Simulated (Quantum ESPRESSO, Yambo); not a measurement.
# HfS2 (1T monolayer): G0W0 in Yambo against the bands

Wanted: the cheapest bands that holds the gap of HfS2 (1T monolayer).

Main program and level: Yambo 5.3.0; PBE and many-body steps on it, plane waves.

### 1. The starting structure

The cell holds 3 atoms: 1 Hf and 2 S. Cell: a = 3.654 Å, b = 3.654 Å, c = 16.000 Å, α = 90.0°, β = 90.0°, γ = 120.0°. It derives from  ([{'formula': 'HfS2', 'spacegroup': 164, 'source': 'prototype of the bulk crystal'}]). Vacuum lies along c.

As a file:

```xyz
3
Lattice="3.6538 0.0000 0.0000 -1.8269 3.1643 0.0000 0.0000 0.0000 16.0000" Properties=species:S:1:pos:R:3
Hf    0.0000    0.0000    8.0000
S     0.0000    2.1095    9.4429
S     1.8269    1.0548    6.5571
```

The structure was relaxed with PBE. The runs that relaxed it are not among those shown. Spin-orbit coupling is left out unless a step names it.

### 2. 32 bands

This step: Yambo 5.3.0; G0W0 on PBE, plane waves, norm-conserving pseudopotentials.

G0W0 replaces the xc potential by the self-energy, built once from these orbitals. Only a window of levels is corrected, while the sums run over the empty bands that the input names.

Contents of gw1.in:

```
HF_and_locXC
gw0
dyson
ppa
em1d
rim_cut
rim_w
RandQpts= 3000000
RandGvec= 100 RL
CUTGeo= "slab z"
RandGvecW= 9 RL
EXXRLvcs= 50 Ry
VXCRLvcs= 200 Ry
Chimod= "HARTREE"
% BndsRnXp
 1 | 32 |
%
NGsBlkXp= 6 Ry
% LongDrXp
 1 | 1 | 0 |
%
% GbndRnge
 1 | 32 |
%
DysSolver= "n"
ExtendOut
PPAPntXp= 27.21138 eV
% QPkrange
 1 | 1 | 11 | 14 |
 4 | 4 | 11 | 14 |
%
```

Run with:

```sh
> OMP_NUM_THREADS=2 mpirun -n 4 yambo -F gw1.in -J gw1 -C gw1 > gw1.log
```

What it wrote:

```text
 Yambo, version 5.3.0

 [02] CORE Variables Setup
 =========================

  [... cell, symmetries and grids as in the set-up ...]

  [02.05] Energies & Occupations
  ==============================

  [X] === General ===
  [X] Electronic Temperature                        :  0.000000  0.000000 [eV K]
  [X] Bosonic    Temperature                        :  0.000000  0.000000 [eV K]
  [X] Finite Temperature mode                       : no
  [X] El. density                                   :  0.12974E+24 [cm-3]
  [X] Fermi Level                                   : -1.511710 [eV]

  [X] === Gaps and Widths ===
  [X] Conduction Band Min                           :  1.346207 [eV]
  [X] Valence Band Max                              :  0.000000 [eV]
  [X] Filled Bands                                  :  12
  [X] Empty Bands                                   :    13   370
  [X] Direct Gap                                    :  2.102970 [eV]
  [X] Direct Gap localized at k                     :  1
  [X] Indirect Gap                                  :  1.346207 [eV]
  [X] Indirect Gap between kpts                     :   1   4
  [X] Last valence band width                       :  1.718068 [eV]
  [X] 1st conduction band width                     :  1.458940 [eV]

 [03] Transferred momenta grid and indexing
 ==========================================

 IBZ Q-points                                      :   7
 BZ  Q-points                                      :   36

 K/Q-points units:
 rlu = crystal or reduced units; cc = cartesian coordinates; iku = interal k-units

 Q [1]          [rlu]:  0.000000  0.000000  0.000000
 Q [2]          [rlu]: -0.14151E-18  0.16667       0.0000
 Q [3]          [rlu]: -0.28301E-18  0.33333       0.0000
 Q [4]          [rlu]:  0.42452E-18 -0.50000       0.0000
 Q [5]          [rlu]:  0.166667  0.166667  0.000000
 Q [6]          [rlu]:  0.166667  0.333333  0.000000
 Q [7]          [rlu]:  0.333333  0.333333  0.000000

 [04] Coloumb potential Random Integration (RIM)
 ===============================================

 Performing RIM of v_slab

  [04.01] RIM initialization
  ==========================

  * Diagonal components only detected *

  8 x (sBL volume)        :  0.044156 [a.u.]
  sBZ random points       :  3000000
  Points outside the sBZ  :  24000829
  RL volume               :  0.198702 [a.u.]
  Integrated volume       :  0.198695 [a.u.]

  [04.02] RIM integrals
  =====================

  Gamma point sphere radius             :  0.041121 [a.u.]
  Points outside the sphere             :  2398884
  [Int_sBZ(q=0) 1/q^2]*(Vol_sBZ)^(-1/3) =:  7.558993
                                 should be <:  7.795600

  Summary of Coulomb integrals for non-metallic bands |Q|[au] RIM/Bare

  Q [1] 0.100000E-4 0.969649 * Q [2] 0.175127 1.032482
  Q [5] 0.303329 1.033839 * Q [3] 0.350254 1.028961
  Q [6] 0.463343 1.019135 * Q [4] 0.525382 1.015247
  Q [7] 0.606659 1.011640
  Non-periodic chartesian directions : none
  Optical renormalization            :  30.23562 [au]
  Polarizability dimension           : length

 [05] Coloumb potential CutOffslab
 =================================

 Cut directionsZ
 Slab Cutoff:Z
 Symmetry test passed : yes

 [06] Dipoles
 ============

  [06.01] Setup: observables and procedures
  =========================================

  [WARNING] [x,Vnl] slows the Dipoles computation. To neglect it rename the ns.kb_pp file

 [07] Dynamic Dielectric Matrix (PPA)
 ====================================

 [WR./gw1//ndb.pp]---------------------------------------------------------------
  Brillouin Zone Q/K grids (IBZ/BZ)                :    7   36    7   36
  RL vectors                                       :   9475 [WF]
  Coulomb cutoff potential                         : slab z
  Electronic Temperature                           :  0.000000 [K]
  Bosonic    Temperature                           :  0.000000 [K]
  PPA    diel. fun.  energies                      : Perdew, Burke & Ernzerhof(X)+Perdew, Burke & Ernzerhof(C)
[...]
RL vectors in the sum                            :   9475
  [r,Vnl] included                                 : yes
  Field direction                                  :  0.707107E-5  0.707107E-5   0.00000
  BZ energy Double Grid                            : no
  BZ energy DbGd points                            : 0
  BZ Q point size factor                           : -1.000000
  X Optical Averaged directions                    : none

 [08] Local Exchange-Correlation + Non-Local Fock
 ================================================

 [VXC] Plane waves :   59669
 [EXS] Plane waves :   7491

 QP @ state[ 1 ] K range:  1  1
 QP @ state[ 1 ] b range:  11  14
 QP @ state[ 2 ] K range:   4   4
 QP @ state[ 2 ] b range:  11  14

 [xc] Functional : Perdew, Burke & Ernzerhof(X)+Perdew, Burke & Ernzerhof(C)
 [xc] LIBXC used to calculate xc functional
  PP Number of Atomic Species                      :  2
  NLCC RL compoments                               :   59669
  PP Number of Atomic Species                      :  2
  NLCC RL compoments                               :   59669

 [xc] E_xc :  -10.51335 [Ha]
      E_xc :  -21.02671 [Ry]

  Local XC kind (lXC) : Perdew, Burke & Ernzerhof(X)+Perdew, Burke & Ernzerhof(C)
  Non-Local XC kind (nlXC) : Hartree-Fock

  Corrections @ K [1] :  [eV]
 <11|nlXC|11> = -16.01754  0.13188E-16 <11|lXC|11> = -13.58853  0.47204E-16
 <12|nlXC|12> = -16.01755  0.13767E-16 <12|lXC|12> = -13.58853  0.23602E-16
 <13|nlXC|13> = -7.916907  0.11484E-17 <13|lXC|13> = -13.30466  0.56645E-15
 <14|nlXC|14> = -7.916899  0.29033E-17 <14|lXC|14> = -13.30466 -0.37763E-15

  Corrections @ K [4] :  [eV]
 <11|nlXC|11> = -15.80817  0.65561E-17 <11|lXC|11> = -12.60520  0.47204E-16
 <12|nlXC|12> = -16.18649 -0.10398E-17 <12|lXC|12> = -13.17701  0.18882E-15
 <13|nlXC|13> = -7.892183  0.31172E-17 <13|lXC|13> = -12.36421 -0.16521E-15
 <14|nlXC|14> = -7.924338  0.79638E-18 <14|lXC|14> = -14.58429 -0.18882E-15

 [09] Dyson equation: Newton solver
 ==================================

  [09.01] RIM-W interpolation
  ===========================

  [WARNING] RIM-W works only for 2D semiconductors with slab cutoff
  Found compatible q grid: 2D
  q_min[ 1 ]:  0.16667      0.38424E-11   0.0000     [rlu]
   0.166667  0.083333  0.000000 [iku]
  q_min[ 2 ]:  0.60819E-11  0.16667       0.0000     [rlu]
   0.60819E-11  0.16667       0.0000     [iku]
  G-vectors :   9
  G-vectors loaded:   63
  Number of interpolated frequencies:  2

  Evaluating coefficients q = 0
  Evaluating coefficients q = 0

  [09.02] RIM-W integrals
  =======================

  8 x (sBL volume)        :  0.044156 [a.u.]
  sBZ random points       :  3000000
  Points outside the sBZ  :  24000829
  RL volume               :  0.198702 [a.u.]
  Integrated volume       :  0.198695 [a.u.]

  [09.03] RIM integrals
  =====================

  Comparison between head Wc = W - v averages: < Wc > [au] RIM-W/RIM

   < -Wc [Q = 1] > 0.313035E-1 0.360021E-4 * < -Wc [Q = 2] > 0.004613 0.004425
   < -Wc [Q = 3] > 0.821622E-3 0.804792E-3 * < -Wc [Q = 4] > 0.275112E-3 0.272189E-3
   < -Wc [Q = 5] > 0.001200 0.001171 * < -Wc [Q = 6] > 0.390925E-3 0.386396E-3
   < -Wc [Q = 7] > 0.183573E-3 0.182344E-3

  Comparison between head Wc = W - v averages: < Wc > [au] RIM-W/RIM

   < -Wc [G = 1,G`=0] > 0.313035E-1 0.360021E-4 * < -Wc [G = 2,G`=0] >-0.002122 0.000000
   < -Wc [G = 3,G`=0] >-0.002122 0.000000 * < -Wc [G = 4,G`=0] > 0.580968E-4  0.00000
   < -Wc [G = 5,G`=0] > 0.580765E-4  0.00000 * < -Wc [G = 6,G`=0] > 0.108930E-3  0.00000
   < -Wc [G = 7,G`=0] > 0.108971E-3  0.00000 * < -Wc [G = 8,G`=0] >-0.356748E-4  0.00000
   < -Wc [G = 9,G`=0] >-0.356827E-4  0.00000

 [10] G0W0 (W PPA)
 =================

 [  GW  ] Bands range     :    1   32
 [GW/PPA] G damping       :  0.100000 [eV]

 QP @ state[ 1 ] K range:  1  1
 QP @ state[ 1 ] b range:  11  14
 QP @ state[ 2 ] K range:   4   4
 QP @ state[ 2 ] b range:  11  14

  Sc/G bands                                       :    1   32
  Sc/G damping                                     :  0.100000 ev
  Sc bands terminator                              : no
  Sx RL components                                 :   7491

  QP @ state[ 1 ] K range                          :  1  1
  QP @ state[ 1 ] b range                          :  11  14
  QP @ state[ 2 ] K range                          :   4   4
  QP @ state[ 2 ] b range                          :  11  14
  GF energies kind                                 : Perdew, Burke & Ernzerhof(X)+Perdew, Burke & Ernzerhof(C)
  GF WF`s kind                                     : Perdew, Burke & Ernzerhof(X)+Perdew, Burke & Ernzerhof(C)
  Xs energies kind                                 : Perdew, Burke & Ernzerhof(X)+Perdew, Burke & Ernzerhof(C)
  Xs WF`s kind                                     : Perdew, Burke & Ernzerhof(X)+Perdew, Burke & Ernzerhof(C)

 [14] Game Over & Game summary
```

Run time: 42 s. Hardware: 4 MPI ranks of Arm Neoverse V1, shared host; peak memory 2.2 GiB; 3.9 min of CPU time.

Numbers from this step:

| Item | Value |
| --- | --- |
| G0W0 gap on the points computed | 2.976 eV |
| starting gap on the mesh | 1.346 eV |
| k of the valence top | 0, 0, 0 |
| k of the conduction bottom | 0, -0.5, 0 |
| least direct G0W0 gap on the computed points | 3.980 eV |
| Z at the valence top | 0.7639 |
| Z at the conduction bottom | 0.7736 |

The gap on the mesh goes from 1.35 eV to 2.98 eV, a correction of +1.63 eV.

### 3. 56 bands

gw2.in, as its differences from gw1.in of step 2:

```diff
@@ -15,3 +15,3 @@
 % BndsRnXp
- 1 | 32 |
+ 1 | 56 |
 %
@@ -22,3 +22,3 @@
 % GbndRnge
- 1 | 32 |
+ 1 | 56 |
 %
```

Run with:

```sh
> OMP_NUM_THREADS=2 mpirun -n 4 yambo -F gw2.in -J gw2 -C gw2 > gw2.log
```

What it wrote:

```text
 Yambo, version 5.3.0

 [02] CORE Variables Setup
 =========================

  [... cell, symmetries and grids as in the set-up ...]

  [02.05] Energies & Occupations
  ==============================

  [X] === General ===
  [X] Electronic Temperature                        :  0.000000  0.000000 [eV K]
  [X] Bosonic    Temperature                        :  0.000000  0.000000 [eV K]
  [X] Finite Temperature mode                       : no
  [X] El. density                                   :  0.12974E+24 [cm-3]
  [X] Fermi Level                                   : -1.511710 [eV]

  [X] === Gaps and Widths ===
  [X] Conduction Band Min                           :  1.346207 [eV]
  [X] Valence Band Max                              :  0.000000 [eV]
  [X] Filled Bands                                  :  12
  [X] Empty Bands                                   :    13   370
  [X] Direct Gap                                    :  2.102970 [eV]
  [X] Direct Gap localized at k                     :  1
  [X] Indirect Gap                                  :  1.346207 [eV]
  [X] Indirect Gap between kpts                     :   1   4
  [X] Last valence band width                       :  1.718068 [eV]
  [X] 1st conduction band width                     :  1.458940 [eV]

 [03] Transferred momenta grid and indexing
 ==========================================

 IBZ Q-points                                      :   7
 BZ  Q-points                                      :   36

 K/Q-points units:
 rlu = crystal or reduced units; cc = cartesian coordinates; iku = interal k-units

 Q [1]          [rlu]:  0.000000  0.000000  0.000000
 Q [2]          [rlu]: -0.14151E-18  0.16667       0.0000
 Q [3]          [rlu]: -0.28301E-18  0.33333       0.0000
[...]
RL volume               :  0.198702 [a.u.]
  Integrated volume       :  0.198695 [a.u.]

  [09.03] RIM integrals
  =====================

  Comparison between head Wc = W - v averages: < Wc > [au] RIM-W/RIM

   < -Wc [Q = 1] > 0.314687E-1 0.363183E-4 * < -Wc [Q = 2] > 0.004647 0.004461
   < -Wc [Q = 3] > 0.834694E-3 0.817895E-3 * < -Wc [Q = 4] > 0.285069E-3 0.282145E-3
   < -Wc [Q = 5] > 0.001216 0.001186 * < -Wc [Q = 6] > 0.401177E-3 0.396536E-3
   < -Wc [Q = 7] > 0.192519E-3 0.191250E-3

  Comparison between head Wc = W - v averages: < Wc > [au] RIM-W/RIM

   < -Wc [G = 1,G`=0] > 0.314687E-1 0.363183E-4 * < -Wc [G = 2,G`=0] >-0.002121 0.000000
   < -Wc [G = 3,G`=0] >-0.002121 0.000000 * < -Wc [G = 4,G`=0] > 0.526182E-4  0.00000
   < -Wc [G = 5,G`=0] > 0.525981E-4  0.00000 * < -Wc [G = 6,G`=0] > 0.112033E-3  0.00000
   < -Wc [G = 7,G`=0] > 0.112070E-3  0.00000 * < -Wc [G = 8,G`=0] >-0.336041E-4  0.00000
   < -Wc [G = 9,G`=0] >-0.336108E-4  0.00000

 [10] G0W0 (W PPA)
 =================

 [  GW  ] Bands range     :    1   56
 [GW/PPA] G damping       :  0.100000 [eV]

 QP @ state[ 1 ] K range:  1  1
 QP @ state[ 1 ] b range:  11  14
 QP @ state[ 2 ] K range:   4   4
 QP @ state[ 2 ] b range:  11  14

  Sc/G bands                                       :    1   56
  Sc/G damping                                     :  0.100000 ev
  Sc bands terminator                              : no
  Sx RL components                                 :   7491

  QP @ state[ 1 ] K range                          :  1  1
  QP @ state[ 1 ] b range                          :  11  14
  QP @ state[ 2 ] K range                          :   4   4
  QP @ state[ 2 ] b range                          :  11  14
  GF energies kind                                 : Perdew, Burke & Ernzerhof(X)+Perdew, Burke & Ernzerhof(C)
  GF WF`s kind                                     : Perdew, Burke & Ernzerhof(X)+Perdew, Burke & Ernzerhof(C)
  Xs energies kind                                 : Perdew, Burke & Ernzerhof(X)+Perdew, Burke & Ernzerhof(C)
  Xs WF`s kind                                     : Perdew, Burke & Ernzerhof(X)+Perdew, Burke & Ernzerhof(C)

 [14] Game Over & Game summary
```

The job ended after 55 s (4 MPI ranks; peak memory 2.2 GiB; 5.5 min of CPU time).

Numbers from this step:

```yaml
g0w0_gap_on_the_points_computed: 3.031 eV
starting_gap_on_the_mesh: 1.346 eV
k_of_the_valence_top: 0, 0, 0
k_of_the_conduction_bottom: 0, -0.5, 0
least_direct_g0w0_gap_on_the_computed_points: 4.062 eV
z_at_the_valence_top: 0.7633
z_at_the_conduction_bottom: 0.7779
```

Against the run before, the gap moves by +0.056 eV.

### 4. 102 bands

gw3.in, as its differences from gw2.in of step 3:

```diff
@@ -15,3 +15,3 @@
 % BndsRnXp
- 1 | 56 |
+ 1 | 102 |
 %
@@ -22,3 +22,3 @@
 % GbndRnge
- 1 | 56 |
+ 1 | 102 |
 %
```

Run with:

```sh
> OMP_NUM_THREADS=2 mpirun -n 4 yambo -F gw3.in -J gw3 -C gw3 > gw3.log
```

What it wrote:

```text
 Yambo, version 5.3.0

 [02] CORE Variables Setup
 =========================

  [... cell, symmetries and grids as in the set-up ...]

  [02.05] Energies & Occupations
  ==============================

  [X] === General ===
  [X] Electronic Temperature                        :  0.000000  0.000000 [eV K]
  [X] Bosonic    Temperature                        :  0.000000  0.000000 [eV K]
  [X] Finite Temperature mode                       : no
  [X] El. density                                   :  0.12974E+24 [cm-3]
[...]
QP @ state[ 1 ] b range                          :  11  14
  QP @ state[ 2 ] K range                          :   4   4
  QP @ state[ 2 ] b range                          :  11  14
  GF energies kind                                 : Perdew, Burke & Ernzerhof(X)+Perdew, Burke & Ernzerhof(C)
  GF WF`s kind                                     : Perdew, Burke & Ernzerhof(X)+Perdew, Burke & Ernzerhof(C)
  Xs energies kind                                 : Perdew, Burke & Ernzerhof(X)+Perdew, Burke & Ernzerhof(C)
  Xs WF`s kind                                     : Perdew, Burke & Ernzerhof(X)+Perdew, Burke & Ernzerhof(C)

 [14] Game Over & Game summary
```

Elapsed: 79 s, on 4 MPI ranks; peak memory 2.2 GiB.

Numbers from this step:

```
G0W0 gap on the points computed              : 2.972 eV
starting gap on the mesh                     : 1.346 eV
k of the valence top                         : 0, 0, 0
k of the conduction bottom                   : 0, -0.5, 0
least direct G0W0 gap on the computed points : 3.980 eV
```

Against the run before, the gap moves by −0.059 eV.

(Part 1 of 2 ends here.)

[Paths, hosts, dates, memory and timing lines, banners, echoed tables and standing remarks are left out of the program output.]

[Logs are printed without paths, hosts, clocks, repeated set-up lines and the standing remarks that a program may print on its own settings, such as how far it seeks lower states.]

[Runs of the session that timed out or met a known fault of the program may be left out.]

[Hosts, paths, dates, database ids (printed as entryN), source tags and the programs' standing remarks are cut or masked in the printed files.]

[This study's Quantum ESPRESSO runs used version 7.5.]
